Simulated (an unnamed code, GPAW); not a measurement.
# Ballistic transport through a Ti chain with an O atom bridging one bond, from relaxation to T(E)

Aim: the conductance of a Ti chain with an O atom bridging one bond after relaxation, and whether geometry, basis or functional moves it most.

Method: unnamed-code plane waves; relaxation of the junction with the lead ends held, in the first sound run; inputs show where later runs differ, in GPAW 26.7.0 and the unnamed code.

## (1) The structure

The cell holds 17 atoms: 16 Ti and 1 O. Cell: a = 9.000 Å, b = 9.000 Å, c = 37.000 Å, α = 90.0°, β = 90.0°, γ = 90.0°. Regions: left lead, 8 atoms (8 Ti); channel, 1 atom (1 O); right lead, 8 atoms (8 Ti). Vacuum lies along a and b. The structure is stacked along c, and the current runs across the ab planes.

## (2) Relaxation

Transmission follows bond lengths closely, so the atoms between the held lead ends are relaxed first, from a slightly shaken start that lets symmetry break.

File input.yaml:

```yaml
crystal:
  lattice:
    - [9.0, 0.0, 0.0]
    - [0.0, 9.0, 0.0]
    - [0.0, 0.0, 37.0]
  atoms:
    - { symbol: Ti, position: [0.5, 0.5, 0.0310810811] }
    - { symbol: Ti, position: [0.5, 0.5, 0.0932432432] }
    - { symbol: Ti, position: [0.5, 0.5, 0.1554054054] }
    - { symbol: Ti, position: [0.5, 0.5, 0.2175675676] }
    - { symbol: Ti, position: [0.5, 0.5, 0.2797297297] }
    - { symbol: Ti, position: [0.5, 0.5, 0.3418918919] }
    - { symbol: Ti, position: [0.5036708748, 0.5011281043, 0.4036162393] }
    - { symbol: Ti, position: [0.4957991938, 0.4936845958, 0.4662313283] }
    - { symbol: O, position: [0.6063015077, 0.4970928135, 0.4998200247] }
    - { symbol: Ti, position: [0.4998271799, 0.4924107239, 0.5345339026] }
    - { symbol: Ti, position: [0.493243848, 0.506198747, 0.596424785] }
    - { symbol: Ti, position: [0.5, 0.5, 0.6581081081] }
    - { symbol: Ti, position: [0.5, 0.5, 0.7202702703] }
    - { symbol: Ti, position: [0.5, 0.5, 0.7824324324] }
    - { symbol: Ti, position: [0.5, 0.5, 0.8445945946] }
    - { symbol: Ti, position: [0.5, 0.5, 0.9067567568] }
    - { symbol: Ti, position: [0.5, 0.5, 0.9689189189] }
kpoints:
  mp_grid: { grid: [1, 1, 2] }
hamiltonian:
  xc: pbe
scf:
  occupations: { method: fermi_dirac, width: 0.1 }
relax:
  f_tol: 0.03
  max_steps: 80
  constraints: [{ sites: [0, 1, 2, 3, 4, 5, 11, 12, 13, 14, 15, 16] }]
```

Command:

```sh
$ dft run input.yaml --threads 4 --pin off --max-ram 8192MiB --backend cpu --events-out ev --progress --plain --runs-dir out
```

Numbers of over 12 decimals in the logs are rounded to 6 here.

The program printed:

```text
Engine: dft, x86_64-unknown-linux-gnu
Pseudopotentials: kind: paw
Pseudopotential: Ti, paw, valence charge 12, recommended cutoff 420 eV (normal), Ti.paw
Pseudopotential: O, paw, valence charge 6, recommended cutoff 420 eV (normal), O.paw
Functional definition: PBE
  parameter kappa = 0.804
  parameter beta = 0.066725
  exchange = pbe_x(kappa = kappa, mu = beta*pi^2/3)
  correlation = pbe_c(beta = beta)
Crystal: 17 atoms, lattice volume = 2997.000 Å³
Basis set: ecut = 420 eV, 58559 PW (Γ), exchange–correlation on 128×128×500 points (8 copies of the dense FFT grid, shifted against one another)
Bands: 119, of which v1, the nominal top of the filled ones, is band 99 counted from 1 (98 counted from 0)
Symmetry: 1 space group operations
Space group: P1 (ITA 1), of the structure as read, at distance tolerance 1.4e-4 Å
k-points: 2
Non-local potential: Ti, projectors of the file, l = 0: 3, l = 1: 2, l = 2: 3, l = 3: 1
Non-local potential: O, projectors of the file, l = 0: 2, l = 1: 2, l = 2: 1
PAW form: soft (Blöchl's): semilocal exchange-correlation on the pseudo side does not see the compensation charge
PAW one-centre angular grid: Ti, 590 points (default); XC on 64 Gauss nodes
PAW one-centre angular grid: O, 110 points (default); XC on 64 Gauss nodes
Initial density: superposition of atomic densities (neutral atoms: chi_scale 0, normalization atom), corrected by the library's trained network
Initial wavefunctions: pseudopotential atomic-orbital guess
Functional: x = pbe(κ = 0.804, μ = 0.219515), c = pbe(β = 0.066725)
SCF iter   1: F=—  HF=-40505.550793 eV  |F-HF|=—  |Δ(HF+E_count)|=         —  Δρ=1.14e-2  dr2=3.86e1  ethr=1.77e-3  ⟨swp⟩=8.5  Hψ=2277  notcnv=0
automatic band count: the SCF goes on with 139 bands, as 119 were too few: the levels above may hold too much charge
preconditioner: auto → LDOS  [metal: Δε(μ)=0.056 eV  Ē_g=2.142 eV  σ=0.100 eV  W_gap=0.14  n_scr=288 (ndim 8)  ℏωp=5.6 eV  f_vac=0.687  D(μ)=58.13/eV (n_scr^D=346)  β→1.0]
SCF iter   2: F=—  HF=-40505.375248 eV  |F-HF|=—  |Δ(HF+E_count)|=   1.76e-1  Δρ=4.52e-3  dr2=8.89e-1  ethr=1.77e-3  ⟨swp⟩=2.0  Hψ=468  notcnv=0
SCF iter   3: F=—  HF=-40505.315500 eV  |F-HF|=—  |Δ(HF+E_count)|=   5.97e-2  Δρ=2.37e-3  dr2=3.50e-1  ethr=4.49e-4  ⟨swp⟩=2.0  Hψ=596  notcnv=0
SCF iter   4: F=—  HF=-40505.277754 eV  |F-HF|=—  |Δ(HF+E_count)|=   3.77e-2  Δρ=5.53e-4  dr2=2.60e-2  ethr=1.77e-4  ⟨swp⟩=2.0  Hψ=338  notcnv=0
SCF iter   5: F=—  HF=-40505.277440 eV  |F-HF|=—  |Δ(HF+E_count)|=   3.14e-4  Δρ=3.48e-4  dr2=1.01e-2  ethr=1.31e-5  ⟨swp⟩=2.0  Hψ=343  notcnv=0
SCF iter   6: F=—  HF=-40505.276194 eV  |F-HF|=—  |Δ(HF+E_count)|=   1.25e-3  Δρ=1.26e-4  dr2=1.45e-3  ethr=5.10e-6  ⟨swp⟩=2.0  Hψ=351  notcnv=0
SCF iter   7: F=—  HF=-40505.276190 eV  |F-HF|=—  |Δ(HF+E_count)|=   3.53e-6  Δρ=5.62e-5  dr2=2.19e-4  ethr=7.33e-7  ⟨swp⟩=2.0  Hψ=404  notcnv=0
SCF iter   8: F=—  HF=-40505.276209 eV  |F-HF|=—  |Δ(HF+E_count)|=   1.84e-5  Δρ=2.70e-5  dr2=6.50e-5  ethr=1.10e-7  ⟨swp⟩=2.0  Hψ=406  notcnv=0
SCF iter   9: F=-40505.276207 eV  HF=-40505.276211 eV  |F-HF|=4.09e-6  |Δ(HF+E_count)|=   1.93e-6  Δρ=9.27e-6  dr2=6.76e-6  ethr=1.14e-8  ⟨swp⟩=4.0  Hψ=770  notcnv=0
SCF 1 converged in 9 iterations: F = -40505.276207 eV  dr2 = 6.76e-6
  greatest PAW one-centre occupation: 0.999 electrons in one spin orbital (limit 2), on the Ti atom at site 7 (counted from 0), in its partial waves of l = 0
relax step   1: F+E_penalty+E_count = -40505.27620651 eV  Δ(F+E_penalty+E_count) = +0.000e0 eV  max|allowed force component| = 1.123e1 eV/Å  Δτ_max = 0.0000 Å  (9 SCF iters, dr2 threshold 2.25e-5 eV, accepted)
Bands: 139, of which v1, the nominal top of the filled ones, is band 99 counted from 1 (98 counted from 0)
Initial density: handed on by an earlier stage of this run
Initial wavefunctions: those handed on with the density
iter 1 solved again at ethr=2.01e-3 eV; its pass at ethr=3.10e-3 eV (dr2=3.98e0 eV) is discarded
SCF iter   1: F=—  HF=-40506.857413 eV  |F-HF|=—  |Δ(HF+E_count)|=         —  Δρ=7.34e-3  dr2=4.04e0  ethr=2.01e-3  ⟨swp⟩=1.0  Hψ=971  notcnv=0
preconditioner: auto → LDOS  [metal: Δε(μ)=0.003 eV  Ē_g=1.975 eV  σ=0.100 eV  W_gap=0.01  n_scr=288 (ndim 8)  ℏωp=5.6 eV  f_vac=0.689  D(μ)=60.40/eV (n_scr^D=346)  β→1.0]
SCF iter   2: F=—  HF=-40506.799885 eV  |F-HF|=—  |Δ(HF+E_count)|=   5.75e-2  Δρ=4.12e-3  dr2=5.66e-1  ethr=2.01e-3  ⟨swp⟩=2.0  Hψ=428  notcnv=0
SCF iter   3: F=—  HF=-40506.710482 eV  |F-HF|=—  |Δ(HF+E_count)|=   8.94e-2  Δρ=1.87e-3  dr2=2.37e-1  ethr=2.86e-4  ⟨swp⟩=2.0  Hψ=566  notcnv=0
SCF iter   4: F=—  HF=-40506.697463 eV  |F-HF|=—  |Δ(HF+E_count)|=   1.30e-2  Δρ=8.41e-4  dr2=4.54e-2  ethr=1.20e-4  ⟨swp⟩=1.0  Hψ=278  notcnv=0
SCF iter   5: F=—  HF=-40506.695585 eV  |F-HF|=—  |Δ(HF+E_count)|=   1.88e-3  Δρ=2.68e-4  dr2=6.36e-3  ethr=2.29e-5  ⟨swp⟩=2.0  Hψ=286  notcnv=0
SCF iter   6: F=—  HF=-40506.695780 eV  |F-HF|=—  |Δ(HF+E_count)|=   1.96e-4  Δρ=9.91e-5  dr2=1.08e-3  ethr=3.21e-6  ⟨swp⟩=2.0  Hψ=281  notcnv=0
SCF iter   7: F=—  HF=-40506.695860 eV  |F-HF|=—  |Δ(HF+E_count)|=   7.98e-5  Δρ=4.19e-5  dr2=1.21e-4  ethr=5.45e-7  ⟨swp⟩=1.0  Hψ=278  notcnv=0
SCF iter   8: F=-40506.695851 eV  HF=-40506.695858 eV  |F-HF|=6.76e-6  |Δ(HF+E_count)|=   1.90e-6  Δρ=1.07e-5  dr2=9.43e-6  ethr=5.05e-8  ⟨swp⟩=3.0  Hψ=913  notcnv=0
SCF 2 converged in 8 iterations: F = -40506.695851 eV  dr2 = 9.43e-6
relax step   2: F+E_penalty+E_count = -40506.69585133 eV  Δ(F+E_penalty+E_count) = -1.420e0 eV  max|allowed force component| = 5.038e0 eV/Å  Δτ_max = 0.1709 Å  (8 SCF iters, dr2 threshold 1.00e-4 eV, accepted)
iter 1 solved again at ethr=1.07e-3 eV; its pass at ethr=3.10e-3 eV (dr2=2.12e0 eV) is discarded
SCF iter   1: F=—  HF=-40507.468098 eV  |F-HF|=—  |Δ(HF+E_count)|=         —  Δρ=6.48e-3  dr2=2.16e0  ethr=1.07e-3  ⟨swp⟩=1.0  Hψ=1275  notcnv=0
preconditioner: auto → LDOS  [metal: Δε(μ)=0.027 eV  Ē_g=1.916 eV  σ=0.100 eV  W_gap=0.07  n_scr=288 (ndim 8)  ℏωp=5.6 eV  f_vac=0.688  D(μ)=59.76/eV (n_scr^D=346)  β→1.0]
SCF iter   2: F=—  HF=-40507.480570 eV  |F-HF|=—  |Δ(HF+E_count)|=   1.25e-2  Δρ=3.92e-3  dr2=5.24e-1  ethr=1.07e-3  ⟨swp⟩=3.0  Hψ=527  notcnv=0
SCF iter   3: F=—  HF=-40507.379761 eV  |F-HF|=—  |Δ(HF+E_count)|=   1.01e-1  Δρ=1.51e-3  dr2=1.45e-1  ethr=2.64e-4  ⟨swp⟩=2.0  Hψ=566  notcnv=0
SCF iter   4: F=—  HF=-40507.374949 eV  |F-HF|=—  |Δ(HF+E_count)|=   4.81e-3  Δρ=6.80e-4  dr2=2.44e-2  ethr=7.35e-5  ⟨swp⟩=2.0  Hψ=293  notcnv=0
SCF iter   5: F=—  HF=-40507.374116 eV  |F-HF|=—  |Δ(HF+E_count)|=   8.33e-4  Δρ=2.49e-4  dr2=4.93e-3  ethr=1.23e-5  ⟨swp⟩=2.0  Hψ=286  notcnv=0
[...]
relax step  12: F+E_penalty+E_count = -40508.12105245 eV  Δ(F+E_penalty+E_count) = -5.090e-2 eV  max|allowed force component| = 2.398e-1 eV/Å  Δτ_max = 0.1937 Å  (8 SCF iters, dr2 threshold 1.00e-4 eV, accepted)
relax step  13: F+E_penalty+E_count = -40508.15445436 eV  Δ(F+E_penalty+E_count) = -3.340e-2 eV  max|allowed force component| = 1.011e-1 eV/Å  Δτ_max = 0.2000 Å  (10 SCF iters, dr2 threshold 4.21e-6 eV, accepted)
relax step  14: F+E_penalty+E_count = -40508.19007715 eV  Δ(F+E_penalty+E_count) = -3.562e-2 eV  max|allowed force component| = 2.334e-1 eV/Å  Δτ_max = 0.1950 Å  (12 SCF iters, accepted)
relax step  15: F+E_penalty+E_count = -40508.26136607 eV  Δ(F+E_penalty+E_count) = -7.129e-2 eV  max|allowed force component| = 2.278e-1 eV/Å  Δτ_max = 0.1903 Å  (10 SCF iters, dr2 threshold 9.69e-6 eV, accepted)
relax step  16: F+E_penalty+E_count = -40508.32189508 eV  Δ(F+E_penalty+E_count) = -6.053e-2 eV  max|allowed force component| = 1.745e-1 eV/Å  Δτ_max = 0.1948 Å  (9 SCF iters, dr2 threshold 4.95e-5 eV, accepted)
relax step  17: F+E_penalty+E_count = -40508.36012173 eV  Δ(F+E_penalty+E_count) = -3.823e-2 eV  max|allowed force component| = 6.487e-2 eV/Å  Δτ_max = 0.2000 Å  (9 SCF iters, dr2 threshold 1.79e-5 eV, accepted)
relax step  18: F+E_penalty+E_count = -40508.38565428 eV  Δ(F+E_penalty+E_count) = -2.553e-2 eV  max|allowed force component| = 4.021e-2 eV/Å  Δτ_max = 0.2000 Å  (12 SCF iters, accepted)
relax step  19: F+E_penalty+E_count = -40508.39579018 eV  Δ(F+E_penalty+E_count) = -1.014e-2 eV  max|allowed force component| = 1.067e-1 eV/Å  Δτ_max = 0.2000 Å  (12 SCF iters, accepted)
relax step  20: F+E_penalty+E_count = -40508.39638917 eV  Δ(F+E_penalty+E_count) = -5.990e-4 eV  max|allowed force component| = 2.789e-1 eV/Å  Δτ_max = 0.1994 Å  (9 SCF iters, dr2 threshold 4.37e-6 eV, accepted)
relax step  21: F+E_penalty+E_count = -40508.40534565 eV  Δ(F+E_penalty+E_count) = -8.956e-3 eV  max|allowed force component| = 1.096e-1 eV/Å  Δτ_max = 0.1012 Å  (8 SCF iters, dr2 threshold 7.78e-5 eV, accepted)
relax step  22: F+E_penalty+E_count = -40508.41130985 eV  Δ(F+E_penalty+E_count) = -5.964e-3 eV  max|allowed force component| = 4.147e-2 eV/Å  Δτ_max = 0.2000 Å  (10 SCF iters, dr2 threshold 1.86e-6 eV, accepted)
relax step  23: F+E_penalty+E_count = -40508.41402346 eV  Δ(F+E_penalty+E_count) = -2.714e-3 eV  max|allowed force component| = 1.031e-1 eV/Å  Δτ_max = 0.1172 Å  (11 SCF iters, accepted)
relax step  24: F+E_penalty+E_count = -40508.41474252 eV  Δ(F+E_penalty+E_count) = -7.191e-4 eV  max|allowed force component| = 2.421e-1 eV/Å  Δτ_max = 0.1638 Å  (9 SCF iters, dr2 threshold 1.52e-6 eV, accepted)
relax step  25: F+E_penalty+E_count = -40508.41128973 eV  Δ(F+E_penalty+E_count) = +3.453e-3 eV  max|allowed force component| = 2.857e-1 eV/Å  Δτ_max = 0.0592 Å  (7 SCF iters, dr2 threshold 5.86e-5 eV, rejected (line search))
SCF iter   1: F=—  HF=-40508.427331 eV  |F-HF|=—  |Δ(HF+E_count)|=         —  Δρ=1.91e-3  dr2=2.62e-1  ethr=1.37e-3  ⟨swp⟩=3.0  Hψ=522  notcnv=0
preconditioner: auto → LDOS  [metal: Δε(μ)=0.008 eV  Ē_g=2.001 eV  σ=0.100 eV  W_gap=0.02  n_scr=288 (ndim 8)  ℏωp=5.6 eV  f_vac=0.688  D(μ)=58.16/eV (n_scr^D=346)  β→1.0]
SCF iter   2: F=—  HF=-40508.417091 eV  |F-HF|=—  |Δ(HF+E_count)|=   1.02e-2  Δρ=1.12e-3  dr2=5.65e-2  ethr=1.32e-4  ⟨swp⟩=2.0  Hψ=430  notcnv=0
SCF iter   3: F=—  HF=-40508.416939 eV  |F-HF|=—  |Δ(HF+E_count)|=   1.52e-4  Δρ=3.99e-4  dr2=1.10e-2  ethr=2.85e-5  ⟨swp⟩=2.0  Hψ=436  notcnv=0
SCF iter   4: F=—  HF=-40508.416551 eV  |F-HF|=—  |Δ(HF+E_count)|=   3.88e-4  Δρ=1.60e-4  dr2=1.59e-3  ethr=5.55e-6  ⟨swp⟩=2.0  Hψ=320  notcnv=0
SCF iter   5: F=—  HF=-40508.416541 eV  |F-HF|=—  |Δ(HF+E_count)|=   9.82e-6  Δρ=5.75e-5  dr2=1.68e-4  ethr=8.04e-7  ⟨swp⟩=2.0  Hψ=326  notcnv=0
SCF iter   6: F=—  HF=-40508.416552 eV  |F-HF|=—  |Δ(HF+E_count)|=   1.10e-5  Δρ=3.29e-5  dr2=6.58e-5  ethr=8.48e-8  ⟨swp⟩=2.0  Hψ=358  notcnv=0
SCF iter   7: F=—  HF=-40508.416308 eV  |F-HF|=—  |Δ(HF+E_count)|=   2.44e-4  Δρ=1.13e-5  dr2=1.38e-5  ethr=3.32e-8  ⟨swp⟩=2.0  Hψ=286  notcnv=0
SCF iter   8: F=—  HF=-40508.416308 eV  |F-HF|=—  |Δ(HF+E_count)|=   6.38e-7  Δρ=5.02e-6  dr2=2.41e-6  ethr=6.95e-9  ⟨swp⟩=1.5  Hψ=279  notcnv=0
SCF iter   9: F=—  HF=-40508.416309 eV  |F-HF|=—  |Δ(HF+E_count)|=   2.10e-7  Δρ=1.59e-6  dr2=1.39e-7  ethr=1.22e-9  ⟨swp⟩=2.0  Hψ=361  notcnv=0
SCF iter  10: F=-40508.416309 eV  HF=-40508.416309 eV  |F-HF|=2.95e-8  |Δ(HF+E_count)|=   2.17e-8  Δρ=8.33e-7  dr2=3.92e-8  ethr=5.05e-11  ⟨swp⟩=4.0  Hψ=768  notcnv=0
SCF 26 converged in 10 iterations: F = -40508.416309 eV  dr2 = 3.92e-8
relax step  26: F+E_penalty+E_count = -40508.41630869 eV  Δ(F+E_penalty+E_count) = -1.566e-3 eV  max|allowed force component| = 7.986e-3 eV/Å  Δτ_max = 0.0292 Å  (10 SCF iters, accepted)
SCF converged after 10 iterations
Free energy (F): -40508.416309 eV
Harris-Foulkes:  -40508.416309 eV  (|F-HF|=2.95e-8)
Internal energy: -40506.576326 eV  (E = F + TS)
E sigma→0 (E₀):  -40507.496317 eV
Entropy (-TS):   -1.839983 eV (-108.234 meV/atom)
Fermi energy:    -1.781722 eV
--- Per-component energies (eV) ---
  E_band       = -5465.769226
  E_kinetic    = 4560.948204
  E_local      = -47486.056961  (includes V_loc(G=0)·N_el)
  E_nonlocal   = 258.874914
  E_hartree    = 21014.501277
  E_xc         = -1590.421180
  E_vxc        = -1986.521825  (∫ρ·V_xc dr)
  E_paw        = -16964.549722  (= ΣΔE_a)
  E_vpaw       = -2842.021724  (= ΣTr[D̂ρ^β])
  E_aug_tail   = 0.004456  (compensation charges beyond the density's cutoff)
  E_ewald      = -299.877314
  E_smearing   = -1.839983  (= −TS)
  E_closure    = 0.000000  (closes the sum)
  Σ components = -40508.416309   (vs F -40508.416309, Δ=0.00e0)
--- Forces (eV/Å), atoms counted from 1 ---
  atom   1  Ti    -0.00230533    -0.00147337    -0.08063370
  atom   2  Ti     0.00314799     0.00198810     0.12180561
  atom   3  Ti    -0.01446301    -0.01130344    -0.14350376
  atom   4  Ti     0.01282418     0.01017750     0.33119298
  atom   5  Ti     0.20594193     0.16970070    -1.08386503
  atom   6  Ti    -0.19304875    -0.16026463     1.04125786
  atom   7  Ti    -0.00153651    -0.00130950    -0.00201127
  atom   8  Ti     0.00198085     0.00180190    -0.00372163
  atom   9  O     -0.00470838    -0.00374882     0.00659922
  atom  10  Ti     0.00253205     0.00113344    -0.00798627
  atom  11  Ti    -0.00204429    -0.00148134    -0.00017302
  atom  12  Ti    -0.25965201    -0.20236746    -0.32160286
  atom  13  Ti     0.25605110     0.19971052     0.20344072
  atom  14  Ti     0.00931655     0.00836335    -0.09575867
  atom  15  Ti    -0.01923321    -0.01497124    -0.03978973
  atom  16  Ti     0.00794403     0.00666246     0.09784540
  atom  17  Ti    -0.00284309    -0.00269078    -0.02329838
  max |Σ_I F_I| component: 2.03e-4 eV/Å
--- Relaxed structure (26 steps of the walk, 25 accepted, 0 SCFs on fresh bases) ---
  F+E_penalty+E_count = -40508.41630869 eV   max|allowed force component| = 7.986e-3 eV/Å
  atoms:
    - { symbol: Ti, position: [0.5, 0.5, 0.0310810811] }
    - { symbol: Ti, position: [0.5, 0.5, 0.0932432432] }
    - { symbol: Ti, position: [0.5, 0.5, 0.1554054054] }
    - { symbol: Ti, position: [0.5, 0.5, 0.217568] }
    - { symbol: Ti, position: [0.5, 0.5, 0.2797297297] }
    - { symbol: Ti, position: [0.5, 0.5, 0.3418918919] }
    - { symbol: Ti, position: [0.580051, 0.565899, 0.388330] }
    - { symbol: Ti, position: [0.615355, 0.593633, 0.484710] }
    - { symbol: O, position: [0.602966, 0.583716, 0.531248] }
    - { symbol: Ti, position: [0.620164, 0.596134, 0.584528] }
    - { symbol: Ti, position: [0.661101, 0.626314, 0.634940] }
    - { symbol: Ti, position: [0.5, 0.5, 0.6581081081] }
    - { symbol: Ti, position: [0.5, 0.5, 0.7202702703] }
    - { symbol: Ti, position: [0.5, 0.5, 0.782432] }
    - { symbol: Ti, position: [0.5, 0.5, 0.844595] }
    - { symbol: Ti, position: [0.5, 0.5, 0.9067567568] }
    - { symbol: Ti, position: [0.5, 0.5, 0.968919] }
```

The job ended after 5.1 min (4 threads of Intel Xeon 6975P-C (Granite Rapids), shared host; peak memory 4.4 GiB; 19 min of CPU time).

This run has no spin polarisation, although Ti can carry a moment.

Step by step (22 of 26):

```csv
step,energy less that of the first step (eV),largest force component (eV/Å)
1,0.0000,11.2263
2,-1.4196,5.0380
3,-2.0984,0.5822
5,-2.3986,0.7056
6,-2.5042,0.4481
7,-2.5793,0.3466
8,-2.6322,0.5650
9,-2.6694,0.7958
11,-2.7939,0.8857
12,-2.8448,0.2398
13,-2.8782,0.1011
14,-2.9139,0.2334
15,-2.9852,0.2278
16,-3.0457,0.1745
18,-3.1094,0.0402
19,-3.1196,0.1067
20,-3.1202,0.2789
21,-3.1291,0.1096
22,-3.1351,0.0415
24,-3.1385,0.2421
25,-3.1351,0.2857
26,-3.1401,0.0080
```

Relaxation step 25 was tried and not accepted.

The atoms that moved most (Å):

```csv
atom,dx,dy,dz,length
Ti11,1.511,1.081,1.425,2.341
Ti10,1.083,0.934,1.850,2.338
Ti8,1.076,0.900,0.684,1.560
O9,-0.030,0.780,1.163,1.400
Ti7,0.687,0.583,-0.566,1.064
```

Numbers from this step:

| Property | Result |
| --- | --- |
| free energy | -40508.4163 eV |
| smearing term TS | 1.840 eV |
| symmetry operations | 1 |

The relaxation lowered the energy of the cell by 3.14 eV.

[end of part 1 of 4]

[Logs are printed without paths, hosts, clocks, repeated set-up lines and the standing remarks that a program may print on its own settings, such as how far it seeks lower states.]

[Hosts, paths, dates, database ids (printed as entryN), source tags and the programs' standing remarks are cut or masked in the printed files.]
